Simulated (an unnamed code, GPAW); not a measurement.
**Cutoff, mesh and smearing for a 12-layer slab of Ta(111)**

How do cutoff, mesh, smearing and the dipole layer change the work function of a 12-layer slab of Ta(111)?

Program: GPAW 26.7.0 and the unnamed code. Level of theory: unnamed-code plane waves; slab in vacuum with a dipole correction, relaxation; PAW set soft_1, in the first sound run; inputs show where later runs differ. Results are calculated unless marked as measured.

**1. Set-up**

The cell holds 12 atoms: 12 Ta. Its edges and angles: a = 4.681 Å, b = 4.681 Å, c = 28.511 Å, α = 90.0°, β = 90.0°, γ = 60.0°. Vacuum lies along c.

**2. Relaxing the atoms**

The atoms are relaxed first, since the surface dipole, and with it the work function, follows the positions of the outer layers. The lowest 5 atoms are held at bulk positions and keep their forces.

File input.yaml:

```yaml
crystal:
  lattice:
    - [4.6810468915, 0.0, 0.0]
    - [2.3405234457, 4.0539055243, 0.0]
    - [0.0, 0.0, 28.5106616506]
  atoms:
    - { symbol: Ta, position: [0.3333333333, 0.3333333333, 0.3156713832] }
    - { symbol: Ta, position: [0.6666666667, 0.6666666667, 0.3491856772] }
    - { symbol: Ta, position: [0.0, 0.0, 0.3826999711] }
    - { symbol: Ta, position: [0.3333333333, 0.3333333333, 0.4162142651] }
    - { symbol: Ta, position: [0.6666666667, 0.6666666667, 0.4497285591] }
    - { symbol: Ta, position: [0.0, 0.0, 0.483242853] }
    - { symbol: Ta, position: [0.3333333333, 0.3333333333, 0.516757147] }
    - { symbol: Ta, position: [0.6666666667, 0.6666666667, 0.5502714409] }
    - { symbol: Ta, position: [0.0, 0.0, 0.5837857349] }
    - { symbol: Ta, position: [0.3333333333, 0.3333333333, 0.6173000289] }
    - { symbol: Ta, position: [0.6666666667, 0.6666666667, 0.6508143228] }
    - { symbol: Ta, position: [0.0, 0.0, 0.6843286168] }
kpoints:
  mp_grid: { grid: [8, 8, 1] }
hamiltonian:
  xc: pbe
  pseudopotentials: { kind: paw, paw: { folder: soft_1 } }
scf:
  occupations: { method: fermi_dirac, width: 0.1 }
efield:
  axis: 3
  dipole_correction: true
  ramp_width: 0.05
relax:
  f_tol: 0.02
  max_steps: 60
  constraints: [{ sites: [0, 1, 2, 3, 4] }]
output:
  write_potential: true
  write_density: true
  volumetric_format: npy
```

Command:

```console
$ dft run input.yaml --threads 4 --pin off --max-ram 8192MiB --backend cpu --events-out ev --progress --plain --runs-dir out
```

Numbers of over 12 decimals in the logs are rounded to 6 here.

Output:

```text
Engine: dft, aarch64-unknown-linux-gnu
Pseudopotentials: kind: paw
Pseudopotential: Ta, paw, valence charge 13, recommended cutoff 420 eV (normal), soft_1/Ta.paw
Functional definition: PBE
  parameter kappa = 0.804
  parameter beta = 0.066725
  exchange = pbe_x(kappa = kappa, mu = beta*pi^2/3)
  correlation = pbe_c(beta = beta)
Crystal: 12 atoms, lattice volume = 541.033 Å³
Basis set: ecut = 420 eV, 10577 PW (Γ), exchange–correlation on 64×64×384 points (8 copies of the dense FFT grid, shifted against one another)
Bands: 94, of which v1, the nominal top of the filled ones, is band 78 counted from 1 (77 counted from 0)
Symmetry: 6 space group operations
k-points: 10 of 64 (time reversal used)
Non-local potential: Ta, projectors of the file, l = 0: 3, l = 1: 2, l = 2: 2, l = 3: 1
PAW form: soft (Blöchl's): semilocal exchange-correlation on the pseudo side does not see the compensation charge
PAW one-centre angular grid: Ta, 590 points (default); XC on 64 Gauss nodes
Initial density: superposition of atomic densities (neutral atoms: chi_scale 0, normalization atom)
Initial wavefunctions: pseudopotential atomic-orbital guess
Functional: x = pbe(κ = 0.804, μ = 0.219515), c = pbe(β = 0.066725)
SCF iter   1: F=—  HF=-119202.055510 eV  |F-HF|=—  |Δ(HF+E_count)|=         —  Δρ=4.57e-2  dr2=2.07e2  ethr=3.10e-3  p=0.000 e·Å  D=6.83e-14 V/Å  ΔV_dip=-0.00 eV  dr2_dipole=2.99e-11  V_vac-E_F(+/−)=7.46/7.46 eV  ⟨swp⟩=9.9  Hψ=4738  notcnv=0
efield: sawtooth ramp at fractional position 0.9750 (placed from the atoms, in the widest stretch of the axis that holds none; the zero of the levels goes with the place), width 0.0500; the density the first Hamiltonian is built on has a dipole p = 0.000 e·Å; the dipole correction subtracts the counter field D = 6.83e-14 V/Å, which shifts the + side's vacuum level by -0.00 eV against the − side's; the planar-averaged density in the ramp window peaks in size at 6.0e-7 e/Å³
preconditioner: auto → LDOS  [metal: Δε(μ)=0.025 eV  Ē_g=4.289 eV  σ=0.100 eV  W_gap=0.06  n_scr=110 (ndim 8)  ℏωp=12.4 eV  f_vac=0.511  D(μ)=8.83/eV (n_scr^D=56)  β→1.0]
SCF iter   2: F=—  HF=-119208.911301 eV  |F-HF|=—  |Δ(HF+E_count)|=    6.86e0  Δρ=7.02e-2  dr2=8.58e2  ethr=3.10e-3  p=-0.002 e·Å  D=-8.31e-4 V/Å  ΔV_dip=0.02 eV  dr2_dipole=1.24e-2  V_vac-E_F(+/−)=-0.51/-0.53 eV  ⟨swp⟩=17.7  Hψ=8660  notcnv=0  defer=5  recentre
SCF iter   3: F=—  HF=-119194.819246 eV  |F-HF|=—  |Δ(HF+E_count)|=    1.41e1  Δρ=2.62e-2  dr2=7.52e1  ethr=3.10e-3  p=-0.000 e·Å  D=-1.60e-4 V/Å  ΔV_dip=0.00 eV  dr2_dipole=1.09e-5  V_vac-E_F(+/−)=5.89/5.89 eV  ⟨swp⟩=11.6  Hψ=4602  notcnv=0
SCF iter   4: F=—  HF=-119192.287050 eV  |F-HF|=—  |Δ(HF+E_count)|=    2.53e0  Δρ=6.25e-3  dr2=1.73e0  ethr=3.10e-3  p=0.011 e·Å  D=3.61e-3 V/Å  ΔV_dip=-0.10 eV  dr2_dipole=1.05e-3  V_vac-E_F(+/−)=8.14/8.27 eV  ⟨swp⟩=8.4  Hψ=2435  notcnv=0  defer=7
SCF iter   5: F=—  HF=-119191.928528 eV  |F-HF|=—  |Δ(HF+E_count)|=   3.59e-1  Δρ=3.61e-3  dr2=4.83e-1  ethr=1.11e-3  p=0.005 e·Å  D=1.82e-3 V/Å  ΔV_dip=-0.05 eV  dr2_dipole=2.47e-5  V_vac-E_F(+/−)=6.25/6.32 eV  ⟨swp⟩=5.0  Hψ=1563  notcnv=0  defer=4
SCF iter   6: F=—  HF=-119191.789569 eV  |F-HF|=—  |Δ(HF+E_count)|=   1.39e-1  Δρ=2.22e-3  dr2=3.05e-1  ethr=3.10e-4  p=-0.001 e·Å  D=-1.82e-4 V/Å  ΔV_dip=0.01 eV  dr2_dipole=6.90e-5  V_vac-E_F(+/−)=3.60/3.59 eV  ⟨swp⟩=4.6  Hψ=1628  notcnv=0  defer=4
SCF iter   7: F=—  HF=-119191.778035 eV  |F-HF|=—  |Δ(HF+E_count)|=   1.15e-2  Δρ=5.24e-4  dr2=5.22e-3  ethr=1.95e-4  p=0.000 e·Å  D=3.47e-6 V/Å  ΔV_dip=-0.00 eV  dr2_dipole=2.11e-5  V_vac-E_F(+/−)=3.73/3.73 eV  ⟨swp⟩=3.1  Hψ=1265  notcnv=0
SCF iter   8: F=—  HF=-119191.779743 eV  |F-HF|=—  |Δ(HF+E_count)|=   1.71e-3  Δρ=2.08e-4  dr2=3.19e-3  ethr=3.34e-6  p=-0.000 e·Å  D=-4.00e-5 V/Å  ΔV_dip=0.00 eV  dr2_dipole=1.82e-8  V_vac-E_F(+/−)=3.51/3.51 eV  ⟨swp⟩=3.4  Hψ=1537  notcnv=0
SCF iter   9: F=—  HF=-119191.779749 eV  |F-HF|=—  |Δ(HF+E_count)|=   5.59e-6  Δρ=6.22e-5  dr2=1.21e-4  ethr=2.05e-6  p=-0.000 e·Å  D=-6.54e-5 V/Å  ΔV_dip=0.00 eV  dr2_dipole=2.31e-7  V_vac-E_F(+/−)=3.47/3.47 eV  ⟨swp⟩=2.1  Hψ=983  notcnv=0  defer=1
SCF iter  10: F=—  HF=-119191.779761 eV  |F-HF|=—  |Δ(HF+E_count)|=   1.25e-5  Δρ=5.15e-5  dr2=2.08e-4  ethr=7.74e-8  p=-0.000 e·Å  D=-1.50e-5 V/Å  ΔV_dip=0.00 eV  dr2_dipole=4.13e-9  V_vac-E_F(+/−)=3.51/3.51 eV  ⟨swp⟩=3.0  Hψ=1387  notcnv=0
SCF iter  11: F=-119191.779757 eV  HF=-119191.779760 eV  |F-HF|=2.79e-6  |Δ(HF+E_count)|=   9.75e-7  Δρ=8.69e-6  dr2=3.83e-6  ethr=6.41e-9  p=-0.000 e·Å  D=-4.79e-6 V/Å  ΔV_dip=0.00 eV  dr2_dipole=1.71e-9  V_vac-E_F(+/−)=3.52/3.52 eV  ⟨swp⟩=13.1  Hψ=8917  notcnv=0
SCF 1 converged in 11 iterations: F = -119191.779757 eV  dr2 = 3.83e-6
  greatest PAW one-centre occupation: 0.999 electrons in one spin orbital (limit 2), on the Ta atom at site 5 (counted from 0), in its partial waves of l = 0
relax step   1: F+E_penalty+E_count = -119191.77975741 eV  Δ(F+E_penalty+E_count) = +0.000e0 eV  max|allowed force component| = 1.940e0 eV/Å  Δτ_max = 0.0000 Å  (11 SCF iters, dr2 threshold 1.00e-5 eV, accepted)
Initial density: handed on by an earlier stage of this run
Initial wavefunctions: those handed on with the density
iter 1 solved again at ethr=2.59e-3 eV; its pass at ethr=3.10e-3 eV (dr2=4.04e0 eV) is discarded
SCF iter   1: F=—  HF=-119192.272640 eV  |F-HF|=—  |Δ(HF+E_count)|=         —  Δρ=8.40e-3  dr2=5.04e0  ethr=2.59e-3  p=-0.000 e·Å  D=-4.82e-6 V/Å  ΔV_dip=0.00 eV  dr2_dipole=1.58e0  V_vac-E_F(+/−)=3.54/3.54 eV  ⟨swp⟩=1.1  Hψ=3269  notcnv=0
efield: sawtooth ramp at fractional position 0.9750 (handed on by an earlier solve), width 0.0500; the density the first Hamiltonian is built on has a dipole p = -0.000 e·Å; the dipole correction subtracts the counter field D = -4.82e-6 V/Å, which shifts the + side's vacuum level by +0.00 eV against the − side's; the planar-averaged density in the ramp window peaks in size at 2.5e-7 e/Å³
preconditioner: auto → LDOS  [metal: Δε(μ)=0.008 eV  Ē_g=3.554 eV  σ=0.100 eV  W_gap=0.02  n_scr=110 (ndim 8)  ℏωp=12.4 eV  f_vac=0.523  D(μ)=16.72/eV (n_scr^D=122)  β→1.0]
SCF iter   2: F=—  HF=-119192.170672 eV  |F-HF|=—  |Δ(HF+E_count)|=   1.02e-1  Δρ=3.59e-3  dr2=2.42e-1  ethr=2.59e-3  p=-0.010 e·Å  D=-3.36e-3 V/Å  ΔV_dip=0.10 eV  dr2_dipole=1.75e-2  V_vac-E_F(+/−)=3.61/3.52 eV  ⟨swp⟩=3.5  Hψ=1165  notcnv=0  defer=1
[...]
SCF iter   3: F=—  HF=-119192.157185 eV  |F-HF|=—  |Δ(HF+E_count)|=   3.29e-3  Δρ=7.21e-4  dr2=9.71e-3  ethr=3.99e-5  p=-0.030 e·Å  D=-1.01e-2 V/Å  ΔV_dip=0.29 eV  dr2_dipole=6.37e-5  V_vac-E_F(+/−)=3.82/3.53 eV  ⟨swp⟩=3.2  Hψ=2022  notcnv=0
SCF iter   4: F=—  HF=-119192.157400 eV  |F-HF|=—  |Δ(HF+E_count)|=   2.16e-4  Δρ=1.98e-4  dr2=5.57e-4  ethr=6.23e-6  p=-0.032 e·Å  D=-1.07e-2 V/Å  ΔV_dip=0.31 eV  dr2_dipole=1.89e-5  V_vac-E_F(+/−)=3.83/3.53 eV  ⟨swp⟩=2.2  Hψ=1298  notcnv=0
SCF iter   5: F=—  HF=-119192.157406 eV  |F-HF|=—  |Δ(HF+E_count)|=   6.15e-6  Δρ=6.31e-5  dr2=7.73e-5  ethr=3.57e-7  p=-0.033 e·Å  D=-1.12e-2 V/Å  ΔV_dip=0.32 eV  dr2_dipole=1.81e-7  V_vac-E_F(+/−)=3.85/3.53 eV  ⟨swp⟩=2.0  Hψ=1340  notcnv=0
SCF iter   6: F=-119192.157407 eV  HF=-119192.157412 eV  |F-HF|=4.50e-6  |Δ(HF+E_count)|=   5.50e-6  Δρ=2.24e-5  dr2=8.06e-6  ethr=1.41e-8  p=-0.035 e·Å  D=-1.16e-2 V/Å  ΔV_dip=0.33 eV  dr2_dipole=2.20e-7  V_vac-E_F(+/−)=3.86/3.53 eV  ⟨swp⟩=14.4  Hψ=10119  notcnv=0
SCF 3 converged in 6 iterations: F = -119192.157407 eV  dr2 = 8.06e-6
  greatest PAW one-centre occupation: 0.999 electrons in one spin orbital (limit 2), on the Ta atom at site 6 (counted from 0), in its partial waves of l = 0
relax step   3: F+E_penalty+E_count = -119192.15740744 eV  Δ(F+E_penalty+E_count) = -2.040e-2 eV  max|allowed force component| = 1.918e-1 eV/Å  Δτ_max = 0.1199 Å  (6 SCF iters, dr2 threshold 2.20e-5 eV, accepted)
[...]
relax step   4: F+E_penalty+E_count = -119192.16421304 eV  Δ(F+E_penalty+E_count) = -6.806e-3 eV  max|allowed force component| = 1.560e-2 eV/Å  Δτ_max = 0.0385 Å  (6 SCF iters, dr2 threshold 3.45e-6 eV, accepted)
iter 1 solved again at ethr=6.21e-10 eV; its pass at ethr=3.10e-3 eV (dr2=9.69e-7 eV) is discarded
SCF iter   1: F=—  HF=-119192.164245 eV  |F-HF|=—  |Δ(HF+E_count)|=         —  Δρ=8.62e-6  dr2=9.71e-7  ethr=6.21e-10  p=-0.034 e·Å  D=-1.13e-2 V/Å  ΔV_dip=0.32 eV  dr2_dipole=9.30e-8  V_vac-E_F(+/−)=3.85/3.53 eV  ⟨swp⟩=1.1  Hψ=2266  notcnv=0
efield: sawtooth ramp at fractional position 0.9750 (handed on by an earlier solve), width 0.0500; the density the first Hamiltonian is built on has a dipole p = -0.034 e·Å; the dipole correction subtracts the counter field D = -1.13e-2 V/Å, which shifts the + side's vacuum level by +0.32 eV against the − side's; the planar-averaged density in the ramp window peaks in size at 4.5e-7 e/Å³
preconditioner: auto → LDOS  [metal: Δε(μ)=0.013 eV  Ē_g=3.567 eV  σ=0.100 eV  W_gap=0.03  n_scr=110 (ndim 8)  ℏωp=12.4 eV  f_vac=0.524  D(μ)=16.23/eV (n_scr^D=110)  β→1.0]
SCF iter   2: F=—  HF=-119192.164214 eV  |F-HF|=—  |Δ(HF+E_count)|=   3.15e-5  Δρ=5.53e-6  dr2=3.92e-7  ethr=6.21e-10  p=-0.034 e·Å  D=-1.12e-2 V/Å  ΔV_dip=0.32 eV  dr2_dipole=7.05e-9  V_vac-E_F(+/−)=3.85/3.53 eV  ⟨swp⟩=2.1  Hψ=1789  notcnv=0
SCF iter   3: F=-119192.164214 eV  HF=-119192.164214 eV  |F-HF|=1.65e-8  |Δ(HF+E_count)|=   1.56e-8  Δρ=2.29e-6  dr2=9.05e-8  ethr=6.41e-11  p=-0.033 e·Å  D=-1.12e-2 V/Å  ΔV_dip=0.32 eV  dr2_dipole=1.03e-9  V_vac-E_F(+/−)=3.85/3.53 eV  ⟨swp⟩=9.5  Hψ=7960  notcnv=0
SCF 5 converged in 3 iterations: F = -119192.164214 eV  dr2 = 9.05e-8
relax step   5: F+E_penalty+E_count = -119192.16421353 eV  Δ(F+E_penalty+E_count) = -4.931e-7 eV  max|allowed force component| = 1.511e-2 eV/Å  Δτ_max = 0.0000 Å  (3 SCF iters, accepted)
NSCF: frozen V_eff on 10 k-points
the band table was solved once a step of the walk had ended and its energy, with any forces and stress, was formed, with the checks that follow a solve (4646 applications of the Hamiltonian). They found nothing against the state; the energy, forces and stress were not computed again (output.eigenvalues in the input reference)
WARN: The output density's exchange-correlation potential varies sharply where the density is thin. Do not read a vacuum level from v_tot or v_xc, or from such a field of the output density. On a cell that repeats whose density bears no net charge and no dipole along the vacuum's axis use v_es (v_loc + v_h of the components); under efield.dipole_correction with no amplitude use v_es + v_field, which holds any externa [...]
SCF converged after 3 iterations
Free energy (F): -119192.164214 eV
Harris-Foulkes:  -119192.164214 eV  (|F-HF|=1.65e-8)
Internal energy: -119191.631240 eV  (E = F + TS)
E sigma→0 (E₀):  -119191.897727 eV
Entropy (-TS):   -0.532973 eV (-44.414 meV/atom)
Fermi energy:    5.303520 eV
Dipole field:    D = -0.011174 V/Å  (p = -0.033410 e·Å, saw-weighted, corrected)
Work function:   Φ+ = 3.8463 eV   Φ− = 3.5278 eV
Levels:          The Fermi level and band energies are counted from a zero that moves with the ramp; work functions are not
--- Per-component energies (eV) ---
  E_band       = -3339.180468
  E_kinetic    = 4709.416493
  E_local      = -205505.420355  (includes V_loc(G=0)·N_el)
  E_nonlocal   = -131.935890
  E_hartree    = 100807.228241
  E_xc         = -3845.237432
  E_vxc        = -2790.559949  (∫ρ·V_xc dr)
  E_paw        = -99654.418918  (= ΣΔE_a)
  E_vpaw       = -1235.045055  (= ΣTr[D̂ρ^β])
  E_aug_tail   = 0.001116  (compensation charges beyond the density's cutoff)
  E_efield     = 0.000187  (sawtooth field / dipole correction)
  E_vefield    = -0.029465  (∫n·V_field dr)
  E_ewald      = 84428.735317
  E_smearing   = -0.532973  (= −TS)
  E_closure    = 0.000000  (closes the sum)
  Σ components = -119192.164214   (vs F -119192.164214, Δ=0.00e0)
--- Forces (eV/Å), atoms counted from 1 ---
  atom   1  Ta     0.00000000    -0.00000000     1.99624697
  atom   2  Ta     0.00000000    -0.00000000     0.14782286
  atom   3  Ta    -0.00000000     0.00000000    -1.41127884
  atom   4  Ta    -0.00000000     0.00000000    -0.57825102
  atom   5  Ta    -0.00000000     0.00000000    -0.16579693
  atom   6  Ta    -0.00000000    -0.00000000    -0.01273425
  atom   7  Ta     0.00000000     0.00000000     0.01071615
  atom   8  Ta    -0.00000000    -0.00000000    -0.01259225
  atom   9  Ta    -0.00000000    -0.00000000     0.01510864
  atom  10  Ta     0.00000000     0.00000000     0.01398093
  atom  11  Ta    -0.00000000     0.00000000    -0.00588129
  atom  12  Ta    -0.00000000    -0.00000000     0.00270141
  max |Σ_I F_I| component: 4.24e-5 eV/Å
--- Band table (eV; the first three rows and the last of 10) ---
  k-point 0: bands = [... 74 lower, 4.6734, 4.9222, 4.9222, 4.9531, 5.2711, 5.4175, 5.4175, 5.5965, ... 12 higher]
  k-point 1: bands = [... 74 lower, 4.7705, 5.0134, 5.0549, 5.1802, 5.3931, 5.4296, 5.5335, 5.7358, ... 12 higher]
  k-point 2: bands = [... 74 lower, 5.0884, 5.2141, 5.2944, 5.3908, 5.5466, 5.5633, 5.6887, 5.8403, ... 12 higher]
  k-point 9: bands = [... 74 lower, 4.8944, 4.9413, 4.9915, 5.0555, 5.1775, 5.3021, 5.4558, 5.6444, ... 12 higher]
--- Relaxed structure (5 steps of the walk, 5 accepted, 0 SCFs on fresh bases) ---
  F+E_penalty+E_count = -119192.16421353 eV   max|allowed force component| = 1.511e-2 eV/Å
  atoms:
    - { symbol: Ta, position: [0.333333, 0.333333, 0.3156713832] }
    - { symbol: Ta, position: [0.666667, 0.666667, 0.349186] }
    - { symbol: Ta, position: [0.0, 0.0, 0.382700] }
    - { symbol: Ta, position: [0.333333, 0.333333, 0.4162142651] }
    - { symbol: Ta, position: [0.666667, 0.666667, 0.449729] }
    - { symbol: Ta, position: [-2.3315425661779153e-19, 3.4973138492751756e-19, 0.482726] }
    - { symbol: Ta, position: [0.333333, 0.333333, 0.518179] }
    - { symbol: Ta, position: [0.666667, 0.666667, 0.550590] }
    - { symbol: Ta, position: [-6.894922573396017e-19, 1.0342383860118586e-18, 0.582256] }
    - { symbol: Ta, position: [0.333333, 0.333333, 0.621632] }
    - { symbol: Ta, position: [0.666667, 0.666667, 0.649106] }
    - { symbol: Ta, position: [-4.2928521692893e-18, 6.439278253949235e-18, 0.674806] }
```

It took 2.5 min on 4 threads of Arm Neoverse N1, shared host; peak memory 1.4 GiB; 10 min of CPU time.

The steps of the relaxation:

```csv
step,energy less that of the first step (eV),largest force component (eV/Å)
1,0.0000,1.9404
2,-0.3572,0.5938
3,-0.3777,0.1918
4,-0.3845,0.0156
5,-0.3845,0.0151
```

Forces are held to the 6 operations that the run works with; a distortion that breaks them can't arise in this run.

The atoms that moved most (Å):

```csv
atom,dx,dy,dz,length
Ta12,0.000,0.000,-0.272,0.272
Ta10,0.000,0.000,0.124,0.124
Ta11,0.000,0.000,-0.049,0.049
Ta9,0.000,0.000,-0.044,0.044
Ta7,0.000,0.000,0.041,0.041
Ta6,0.000,0.000,-0.015,0.015
Ta8,0.000,0.000,0.009,0.009
```

Numbers from this step:

```
free energy             : -119192.1642 eV
smearing term TS        : 0.5330 eV
symmetry operations     : 6
upper work function     : 3.846 eV
lower work function     : 3.528 eV
dipole along the normal : -0.03341 e·Å
dipole field            : -0.01117 V/Å
vacuum level above      : 9.150 eV
vacuum level below      : 8.831 eV
```

Table of electrostatic potential energy of an electron (with the applied field's), less the Fermi level, planar mean by z:

```csv
z (Å),"electrostatic potential energy of an electron (with the applied field's), less the Fermi level, planar mean (eV)"
0,3.69
1,3.53
2,3.53
3,3.53
4,3.53
5,3.52
6,3.50
7,3.24
8,0.982
9,-7.70
10,-9.50
11,-9.55
12,-9.52
13,-9.65
14,-9.16
15,-9.76
16,-10.2
17,-8.34
18,-11.5
19,-11.7
20,-0.980
21,3.33
22,3.79
23,3.84
24,3.85
25,3.85
26,3.85
27,3.85
28,3.80
```

Valence density, planar mean against z:

```csv
z (Å),"valence density, planar mean (e/Å³)"
4,1.1e-5
5,9.6e-5
6,8.4e-4
7,0.00752
8,0.0764
9,0.604
10,0.699
11,0.699
12,0.708
13,0.716
14,0.689
15,0.731
16,0.756
17,0.630
18,0.853
19,0.838
20,0.178
21,0.0142
22,0.00153
23,1.6e-4
24,1.8e-5
```

The relaxation lowered the energy of the cell by 0.384 eV.

[end of part 1 of 3]

[Logs are printed without paths, hosts, clocks, repeated set-up lines and the standing remarks that a program may print on its own settings, such as how far it seeks lower states.]

[Hosts, paths, dates, database ids (printed as entryN), source tags and the programs' standing remarks are cut or masked in the printed files.]
